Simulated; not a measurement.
# A low-energy model for MoBr2 (1T sheet): bands, U and J

Aim: U, U′ and J for the Mo t2g shell of MoBr2 (1T sheet).

Program: an electronic-structure code. Level of theory: non-magnetic PBEsol, then constrained RPA, plane waves, PAW. Results are calculated unless marked as measured.

### 1. The starting structure

The cell holds 3 atoms: 1 Mo and 2 Br. Cell: a = 3.298 Å, b = 3.298 Å, c = 30.253 Å, α = 90.0°, β = 90.0°, γ = 120.0°. Vacuum lies along c.

The structure was relaxed with PBEsol. The structure was generated from a model, not taken from a measurement. The runs that relaxed it are not among those shown. The program's search for lower electronic states was switched off, so nothing shows that the state found is the lowest. The default PAW set here is soft_2. Its files were made with PBE. The Coulomb interaction is cut off across the vacuum.

### 2. PBEsol bands and orbital weights

This step: DFT, PBEsol, plane waves, PAW.

File input.yaml:

```yaml
crystal:
  lattice:
    - [0.0, 2.33236136, 2.33236136]
    - [2.33236136, -2.33236136, 0.0]
    - [17.46662, 17.46662, -17.46662]
  atoms:
    - { symbol: Mo, position: [0.0, 0.0, 0.3177617107] }
    - { symbol: Br, position: [0.3333333333, 0.6666666667, 0.3760534074] }
    - { symbol: Br, position: [0.6666666667, 0.3333333333, 0.259470014] }
  periodic: [true, true, false]
kpoints:
  mp_grid: { grid: [12, 12, 1] }
  band_path:
    path:
      - [0.0, 0.0, 0.0]
      - [0.5, 0.0, 0.0]
      - [0.33333333, 0.33333333, 0.0]
      - [0.0, 0.0, 0.0]
    npoints: 10
hamiltonian:
  xc: pbesol
scf:
  occupations: { method: gaussian, width: 0.08 }
  n_extra_bands: 19
  max_iter: 150
  lower_state_search: "off"
output:
  eigenvalues: true
  forces: true
  stress: true
  fatbands: true
  write_density: true
  write_potential: true
  elf: true
  volumetric_format: npy
```

Run with:

```sh
> dft run input.yaml --threads 4 --pin off --max-ram 14745MiB --backend cpu --events-out ev --progress --plain --runs-dir out
```

Numbers of over 12 decimals in the logs are rounded to 6 here.

The program printed:

```text
scf.n_extra_bands = 19 over 14 filled bands (N_el = 28.0): the run solves 33 bands
Engine: dft, aarch64-unknown-linux-gnu
Pseudopotentials: kind: paw
Pseudopotential: Mo, paw, valence charge 14, recommended cutoff 420 eV (normal), Mo.paw
Pseudopotential: Br, paw, valence charge 7, recommended cutoff 420 eV (normal), Br.paw
Functional definition: PBEsol
  exchange = pbesol_x
  correlation = pbesol_c
Crystal: 3 atoms, lattice volume = 285.050 Å³
Basis set: ecut = 420 eV, 5693 PW (Γ), exchange–correlation on 48×48×432 points (8 copies of the dense FFT grid, shifted against one another)
Bands: 33, of which v1, the nominal top of the filled ones, is band 14 counted from 1 (13 counted from 0)
Symmetry: 12 space group operations
Space group: P-3m1 (ITA 164), of the structure as read, at distance tolerance 6.6e-5 Å
k-points: 19 of 144
Non-local potential: Mo, projectors of the file, l = 0: 3, l = 1: 2, l = 2: 2, l = 3: 1
Non-local potential: Br, projectors of the file, l = 0: 2, l = 1: 2, l = 2: 2
PAW form: soft (Blöchl's): semilocal exchange-correlation on the pseudo side does not see the compensation charge
PAW frozen core: Mo, regenerated for the run's functional, and the local potential with it (the file was generated under x = pbe(κ = 0.804, μ = 0.219515), c = pbe(β = 0.066725))
PAW frozen core: Br, regenerated for the run's functional, and the local potential with it (the file was generated under x = pbe(κ = 0.804, μ = 0.219515), c = pbe(β = 0.066725))
PAW one-centre angular grid: Mo, 590 points (default); XC on 64 Gauss nodes
PAW one-centre angular grid: Br, 110 points (default); XC on 64 Gauss nodes
Initial density: superposition of atomic densities (neutral atoms: chi_scale 0, normalization atom), corrected by the library's trained network
Initial wavefunctions: pseudopotential atomic-orbital guess
Functional: x = pbesol(κ = 0.804, μ = 0.123457), c = pbesol(β = 0.046)
SCF iter   1: F=—  HF=-10370.864594 eV  |F-HF|=—  |Δ(HF+E_count)|=         —  Δρ=2.51e-3  dr2=4.94e-2  ethr=1.77e-3  ⟨swp⟩=13.3  Hψ=5621  notcnv=0  defer=156
preconditioner: auto → LDOS  [insulator: Δε(μ)=0.395 eV  Ē_g=13.909 eV  σ=0.080 eV  W_gap=0.59  n_scr=16 (ndim 8)  ℏωp=9.8 eV  f_vac=0.749  D(μ)=2.70/eV (n_scr^D=12)  ε∞_Penn≈1.5  β→1.0]
SCF iter   2: F=—  HF=-10370.859620 eV  |F-HF|=—  |Δ(HF+E_count)|=   4.97e-3  Δρ=1.57e-3  dr2=5.07e-3  ethr=1.76e-4  ⟨swp⟩=3.2  Hψ=1250  notcnv=0  defer=241
SCF iter   3: F=—  HF=-10370.858718 eV  |F-HF|=—  |Δ(HF+E_count)|=   9.03e-4  Δρ=6.33e-4  dr2=1.43e-3  ethr=1.81e-5  ⟨swp⟩=3.1  Hψ=936  notcnv=0  defer=241
SCF iter   4: F=—  HF=-10370.858361 eV  |F-HF|=—  |Δ(HF+E_count)|=   3.57e-4  Δρ=2.35e-4  dr2=1.87e-4  ethr=5.12e-6  ⟨swp⟩=2.7  Hψ=635  notcnv=0  defer=241
SCF iter   5: F=—  HF=-10370.858332 eV  |F-HF|=—  |Δ(HF+E_count)|=   2.96e-5  Δρ=3.68e-5  dr2=1.37e-5  ethr=6.66e-7  ⟨swp⟩=2.6  Hψ=718  notcnv=0  defer=241
SCF iter   6: F=—  HF=-10370.858313 eV  |F-HF|=—  |Δ(HF+E_count)|=   1.85e-5  Δρ=1.05e-5  dr2=5.47e-7  ethr=4.90e-8  ⟨swp⟩=2.8  Hψ=885  notcnv=0  defer=241
SCF iter   7: F=-10370.858313 eV  HF=-10370.858313 eV  |F-HF|=2.72e-8  |Δ(HF+E_count)|=   3.19e-7  Δρ=2.03e-6  dr2=7.88e-9  ethr=3.57e-10  ⟨swp⟩=34.2  Hψ=8660  notcnv=0
SCF 1 converged in 7 iterations: F = -10370.858313 eV  dr2 = 7.88e-9
  greatest PAW one-centre occupation: 0.999 electrons in one spin orbital (limit 2), on the Mo atom at site 0 (counted from 0), in its partial waves of l = 0
NSCF: frozen V_eff on 31 k-points
WARN: The input density's exchange-correlation potential varies sharply where the density is thin. Do not read a vacuum level from v_tot or v_xc, or from such a field of the output density. On a cell that repeats whose density bears no net charge and no dipole along the vacuum's axis use v_es (v_loc + v_h of the components); under efield.dipole_correction with no amplitude use v_es + v_field, which holds any external [...]
SCF converged after 7 iterations
Free energy (F): -10370.858313 eV
Harris-Foulkes:  -10370.858313 eV  (|F-HF|=2.72e-8)
Internal energy: -10370.849711 eV  (E = F + TS)
E sigma→0 (E₀):  -10370.854012 eV
Entropy (-TS):   -0.008602 eV (-2.867 meV/atom)
Fermi energy:    -3.663001 eV
--- Per-component energies (eV) ---
  E_band       = -580.440102
  E_kinetic    = 710.491111
  E_local      = -46727.236142  (includes V_loc(G=0)·N_el)
  E_nonlocal   = 288.014998
  E_hartree    = 22876.740181
  E_xc         = -705.222711
  E_vxc        = -435.984282  (∫ρ·V_xc dr)
  E_paw        = -7550.385536  (= ΣΔE_a)
  E_vpaw       = -169.202295  (= ΣTr[D̂ρ^β])
  E_aug_tail   = 0.000025  (compensation charges beyond the density's cutoff)
  E_ewald      = 20736.354523
  E_core_change = 0.393840  (= ΣΔE_core)
  E_smearing   = -0.008602  (= −TS)
  E_closure    = -0.000000  (closes the sum)
  Σ components = -10370.858313   (vs F -10370.858313, Δ=0.00e0)
--- Forces (eV/Å), atoms counted from 1 ---
  atom   1  Mo     0.00000000     0.00000000     0.00000000
  atom   2  Br    -0.00368174    -0.00368174     0.00368174
  atom   3  Br     0.00368174     0.00368174    -0.00368174
  max |Σ_I F_I| component: 4.77e-18 eV/Å
--- 2D stress c σ (N/m, compression-positive) ---
       -0.174123       0.087061      -0.087061
        0.087061      -0.174123      -0.087061
       -0.087061      -0.087061      -0.174123
  P = ½ c Tr σ = -0.2612 N/m
--- Band table (eV; the first three rows and the last of 19) ---
  k-point 0: bands = [... 10 lower, -6.1734, -6.1734, -5.7695, -4.6718, -4.6718, -2.5406, -2.5406, -1.0972 (-1.0974°), ... 15 higher]
  k-point 1: bands = [... 10 lower, -6.8855, -6.4002, -5.6260, -4.6153, -4.4589, -2.7810, -2.5388, -0.8189 (-0.8193°), ... 15 higher]
  k-point 2: bands = [... 10 lower, -7.9953, -6.7968, -5.5927, -4.5422, -4.0662, -3.0042, -2.4983, -0.2616 (-0.2624°), ... 15 higher]
  k-point 18: bands = [... 10 lower, -9.2105, -9.2105, -4.1598, -4.1598, -3.2957, -2.0381, -2.0381, 1.1662, ... 15 higher]
  ° read free of the cell's end (the report's vacuum.weakly_bound_levels)
  °? not known for the slab's own: over its row's bound_up_to_ev there, or no deeper under its free states than its continued_xc_part_ev in size
```

Elapsed: 7.6 s, on 4 threads of Arm Neoverse V1, shared host; peak memory 0.67 GiB.

In the SCF lines HF is the Harris–Foulkes energy and dr2 the Hartree energy of the density residual, in eV; the loop may stop once dr2 is under the threshold and the program's other checks hold. Hψ counts applications of the Hamiltonian.

Electronic bands along the path, in eV, zero at the Fermi level:

```csv
point,band 11,band 12,band 13,band 14,band 15,band 16,band 17,band 18
Γ,-2.51,-2.51,-2.11,-1.01,-1.01,1.12,1.12,2.57
halfway,-4.50,-3.43,-2.16,-0.59,0.01,0.88,1.26,4.01
M,-4.98,-3.72,-2.80,0.83,0.98,1.45,2.29,3.38
halfway,-5.24,-4.98,-1.75,0.41,0.72,1.12,2.18,4.64
K,-5.55,-5.55,-0.50,-0.50,0.37,1.62,1.62,4.83
halfway,-4.59,-4.18,-1.45,-1.15,0.41,0.84,1.42,4.38
Γ,-2.51,-2.51,-2.11,-1.01,-1.01,1.12,1.12,2.57
```

Of the projections kept (Mo 4d, Br 4p), the largest for each band there; the rest of the weight can lie on other orbitals:

```csv
point,band 11,band 12,band 13,band 14,band 15,band 16,band 17,band 18
Γ,Br 4p 0.99,Br 4p 0.99,Mo 4d 0.77,Mo 4d 0.97,Mo 4d 0.97,Mo 4d 0.56,Mo 4d 0.56,Br 4p 0.07
M,Br 4p 0.97,Br 4p 0.98,Mo 4d 0.88,Mo 4d 0.77,Mo 4d 0.99,Mo 4d 0.64,Mo 4d 0.58,Br 4p 0.01
K,Br 4p 0.75,Br 4p 0.75,Mo 4d 0.79,Mo 4d 0.79,Mo 4d 0.86,Mo 4d 0.63,Mo 4d 0.63,Br 4p 0.08
Γ,Br 4p 0.99,Br 4p 0.99,Mo 4d 0.77,Mo 4d 0.97,Mo 4d 0.97,Mo 4d 0.56,Mo 4d 0.56,Br 4p 0.07
```

ELF in the ca plane at fractional y = 0.333, with atoms of Br within 0.2 Å of it. It is the smooth field of the valence electrons, not physical close to the nuclei.

Ten even steps from '0' (0.00) to '9' (0.89), each cell a mean:
```
00000000000000136899986222224554210000000000
00000000000000258994478422211111000000000000
00000000000000268970048522100000000000000000
00000000000000258981168422110000000000000000
00000000000000147998797322223332100000000000
00000000000000024688874222236776420000000000
00000000000000000123332242148998631000000000
00000000000000000011112342158998741000000000
00000000000000002456652232147887531000000000
```
Columns run along c (16.0 Å, from fractional 0.02 to 0.55 of the cell), rows up along a (3.3 Å). Atoms in or near the plane, at fractional coordinates: Br at (0.26, 0.67).

Valence density in the ca plane at fractional y = 0.333, with atoms of Br within 0.2 Å of it. It is the smooth field of the valence electrons, not physical close to the nuclei.

Values in units of 1e-1 e/Å³, 5 rows by 16 columns, each cell a mean:
```
0.0 0.0 0.0 0.0 0.0 0.3 5.2 9.2 3.7 2.1 1.8 0.9 0.1 0.0 0.0 0.0
0.0 0.0 0.0 0.0 0.0 0.5 7.6 6.7 4.5 1.3 0.8 0.4 0.1 0.0 0.0 0.0
0.0 0.0 0.0 0.0 0.0 0.3 5.4 9.3 3.7 2.0 1.8 1.0 0.1 0.0 0.0 0.0
0.0 0.0 0.0 0.0 0.0 0.1 1.1 2.7 4.1 4.5 5.2 2.7 0.2 0.0 0.0 0.0
0.0 0.0 0.0 0.0 0.0 0.1 1.0 2.5 4.4 4.8 5.2 2.7 0.2 0.0 0.0 0.0
```
Columns run along c (16.0 Å, from fractional 0.02 to 0.55 of the cell), rows up along a (3.3 Å). Atoms in or near the plane, at fractional coordinates: Br at (0.26, 0.67).

### 3. Constrained RPA: Mo t2g, bands v2 to c1, 6×6×1 mesh, medium accuracy

Constrained RPA screens the interaction with every transition except those inside the target bands, which a later many-body model would treat itself.

This step: constrained RPA on PBEsol, plane waves, PAW.

input.yaml, the sections that differ from step 2:

```yaml
kpoints:
  mp_grid: { grid: [12, 12, 1] }
output:
  crpa:
    kmesh: [6, 6, 1]
    target_bands: [v2, c1]
    projections: [{ species: Mo, l: d, shell: 4, orbitals: [dxz, dyz, dxy] }]
  local_orbitals:
    kmesh: [12, 12, 1]
    orbitals: [{ species: Mo, l: d, shell: 4, orbitals: [dxz, dyz, dxy] }]
    window: { bands: [v2, c1] }
    seedname: lo
# crystal, hamiltonian, scf: as in step 2
```

The program printed:

```text
[...]
Crystal: 3 atoms, lattice volume = 285.050 Å³
Basis set: ecut = 420 eV, 5693 PW (Γ)
Bands: 33, of which v1, the nominal top of the filled ones, is band 14 counted from 1 (13 counted from 0)
Symmetry: 12 space group operations
[...]
k-points: 19 of 144
[...]
SCF iter   1: F=—  HF=-10370.864673 eV  |F-HF|=—  |Δ(HF+E_count)|=         —  Δρ=2.51e-3  dr2=4.94e-2  ethr=1.77e-3  ⟨swp⟩=13.3  Hψ=5621  notcnv=0  defer=156
[...]
SCF iter   7: F=-10370.858339 eV  HF=-10370.858339 eV  |F-HF|=1.06e-8  |Δ(HF+E_count)|=   3.08e-7  Δρ=1.94e-6  dr2=8.08e-9  ethr=3.57e-10  ⟨swp⟩=21.7  Hψ=5835  notcnv=0
SCF 1 converged in 7 iterations: F = -10370.858339 eV  dr2 = 8.08e-9
[...]
NSCF: frozen V_eff on 22 k-points
[...]
cRPA screening: q 1/36
cRPA screening: q 2/36
cRPA screening: q 8/36 (q-point 3)
cRPA screening: q 14/36 (q-point 4)
cRPA screening: q 17/36 (q-point 8)
cRPA screening: q 23/36 (q-point 9)
cRPA screening: q 35/36 (q-point 15)
SCF converged after 7 iterations
Free energy (F): -10370.858339 eV
[...]
Internal energy: -10370.849737 eV  (E = F + TS)
E sigma→0 (E₀):  -10370.854038 eV
Entropy (-TS):   -0.008602 eV (-2.867 meV/atom)
Fermi energy:    -3.663074 eV
[...]
--- Band table (eV; the first three rows and the last of 19) ---
  k-point 0: bands = [... 10 lower, -6.1735, -6.1735, -5.7696, -4.6719, -4.6719, -2.5407, -2.5407, -1.0973, ... 15 higher]
  k-point 1: bands = [... 10 lower, -6.8856, -6.4003, -5.6261, -4.6154, -4.4590, -2.7810, -2.5389, -0.8190, ... 15 higher]
  k-point 2: bands = [... 10 lower, -7.9954, -6.7969, -5.5928, -4.5423, -4.0663, -3.0043, -2.4984, -0.2617, ... 15 higher]
  k-point 18: bands = [... 10 lower, -9.2106, -9.2106, -4.1598, -4.1598, -3.2958, -2.0381, -2.0381, 1.1661, ... 15 higher]
  the weakly bound empty levels are not read free of the cell's end (no_gap_told)
--- cRPA (band scheme, projected local orbitals): target bands 13..15 (1-based), 3 Wannier function(s), 6×6×1 mesh, 30 bands' worth read of 35 solved, ecut_chi 136.0 eV, v(q+G=0) probe_charge, pair densities all_electron ---
  χ-basis size per q: N_G = 1015..1053
  window electrons = 4.0000, filled by tetrahedron_uncorrected; constrained ε̄⁻¹(q = 0, 0) head = 0.559538; min gauge Gram eig = 0.4437
  Kanamori averages over each shell's own Wannier functions (sites counted from 0, functions from 1):
    Site 0, 4D, 3 of 5 d orbitals (Wannier functions 1, 2, 3; wannier90's mr 2, 3, 5):
      screened: U = 2.3699 eV, U' = 1.8693 eV, J = 0.2285 eV
      screened, to within: U = 4.6e-3 eV, U' = 4.6e-3 eV, J = 4.1e-4 eV
      bare: V = 9.9267 eV, V' = 9.1791 eV, J = 0.3474 eV
  Hermiticity witness max|P − P†| over intra, direct and exchange elements: 1.15e-14 eV (screened), 2.82e-17 eV (bare)
  Reality witness max|Im| over intra, direct and exchange elements: 1.04e-16 eV (screened), 8.12e-17 eV (bare)
```

The job ended after 70 s (4 threads; peak memory 1.7 GiB).

This step gave:

* U: 2.370 eV
* U prime (inter-orbital): 1.869 eV
* J: 0.2285 eV
* bare V: 9.927 eV
* bare J: 0.3474 eV
* stated bound on U: 0.004583 eV
* U over bare V: 0.2387
* electrons in the window: 4.000
* head of the constrained inverse dielectric matrix: 0.5595
* least eigenvalue of the projection's overlap: 0.4437
* target functions: 3
* bands in the sums: 30
* r.m.s. miss of the model bands: 0.005009 eV
* width of the target bands: 3.781 eV
* weight of the projected orbitals in the window: 0.8227

On the Mo t2g shell, screening brings the on-site interaction from 9.9 eV down to U = 2.37 eV.

Kanamori averages over each shell's functions. Crpa shells, by row:

```csv
site,element,shell,orbitals,U (eV),U' (eV),J (eV),bare V (eV),bare V' (eV),bare J (eV),bound on U (eV)
1,Mo,4D,3,2.37,1.869,0.2285,9.927,9.179,0.3474,0.004583
```

Density-density elements U_iijj, eV. U matrix, by row:

```csv
orbital,Mo1 dxz,Mo1 dyz,Mo1 dxy
Mo1 dxz,2.37,1.869,1.869
Mo1 dyz,1.869,2.37,1.869
Mo1 dxy,1.869,1.869,2.37
```

Exchange elements U_ijji, eV. J matrix, by row:

```csv
orbital,Mo1 dxz,Mo1 dyz,Mo1 dxy
Mo1 dxz,-,0.229,0.229
Mo1 dyz,0.229,-,0.229
Mo1 dxy,0.229,0.229,-
```

Projected local orbitals of the target window. Electronic bands along the path, in eV, zero at the Fermi level; # counts the bands kept:

```csv
point,#1,#2,#3
Γ,-2.11,-1.01,-1.01
halfway,-2.16,-0.59,0.01
M,-2.80,0.83,0.98
halfway,-1.75,0.41,0.72
K,-0.50,-0.50,0.37
halfway,-1.45,-1.15,0.41
Γ,-2.11,-1.01,-1.01
```

The same for Kohn-Sham, solved directly:

```csv
point,#1,#2,#3
Γ,-2.11,-1.01,-1.01
M,-2.80,0.83,0.98
K,-0.50,-0.50,0.37
Γ,-2.11,-1.01,-1.01
```

The first set of electronic bands as a text plot (rows in eV):

```
    0.9 |                 ******
    0.7 |               ****    ****         *****
    0.6 |             **          * **     **     **
    0.4 |               **         *  *****         **
    0.3 |           **              *
    0.1 |             **
    0.0 |         **                 *                ***
   -0.2 |       **                    **
   -0.4 |           **                  *  **            **
   -0.5 |     **  **                     **
   -0.7 |   **                          *    **            **
   -0.8 |     ****                         **                ***
   -1.0 |*****                        **     *****    ***********
   -1.1 |                            *         *******
   -1.3 |
   -1.5 |                           *               **
   -1.6 |                                             ***
   -1.8 |                          *                     **
   -1.9 |   ******                *                        **
   -2.1 |***      **                                         ****
   -2.2 |                       **
   -2.4 |           **
   -2.6 |             **       *
   -2.7 |               *******
         Γ                   M           K                      Γ
```

Onsite levels, by row:

```csv
orbital,level less Fermi level (eV)
Mo1 dxz,-0.5917
Mo1 dyz,-0.5917
Mo1 dxy,-0.5917
```

Largest distinct elements between sites. Hoppings, by row:

```csv
from,to,cell,distance (Å),t (eV)
Mo1 dxy,Mo1 dxy,0 -1 0,3.298,-0.6991
Mo1 dxz,Mo1 dxz,0 -1 0,3.298,0.1589
Mo1 dyz,Mo1 dxy,1 1 0,3.298,0.0952
Mo1 dxy,Mo1 dxz,0 -1 0,3.298,0.0564
Mo1 dxz,Mo1 dxz,3 3 0,9.895,-0.0293
Mo1 dxy,Mo1 dxz,1 -1 0,5.713,-0.026
Mo1 dyz,Mo1 dxy,-2 -2 0,6.597,0.0158
Mo1 dxz,Mo1 dxz,4 4 0,13.19,-0.0156
Mo1 dyz,Mo1 dyz,-3 -2 0,8.727,-0.0125
Mo1 dyz,Mo1 dyz,0 2 0,6.597,0.0117
Mo1 dxy,Mo1 dxz,-2 -3 0,8.727,0.0111
Mo1 dxy,Mo1 dxy,4 2 0,11.43,-0.0108
```

[end of part 1 of 2]

[Paths, hosts, dates, memory and timing lines, banners, echoed tables and standing remarks are left out of the program output.]

[Logs are printed without paths, hosts, clocks, repeated set-up lines and the standing remarks that a program may print on its own settings, such as how far it seeks lower states.]

[Runs of the session that timed out or met a known fault of the program may be left out.]

[Hosts, paths, dates, database ids (printed as entryN), source tags and the programs' standing remarks are cut or masked in the printed files.]
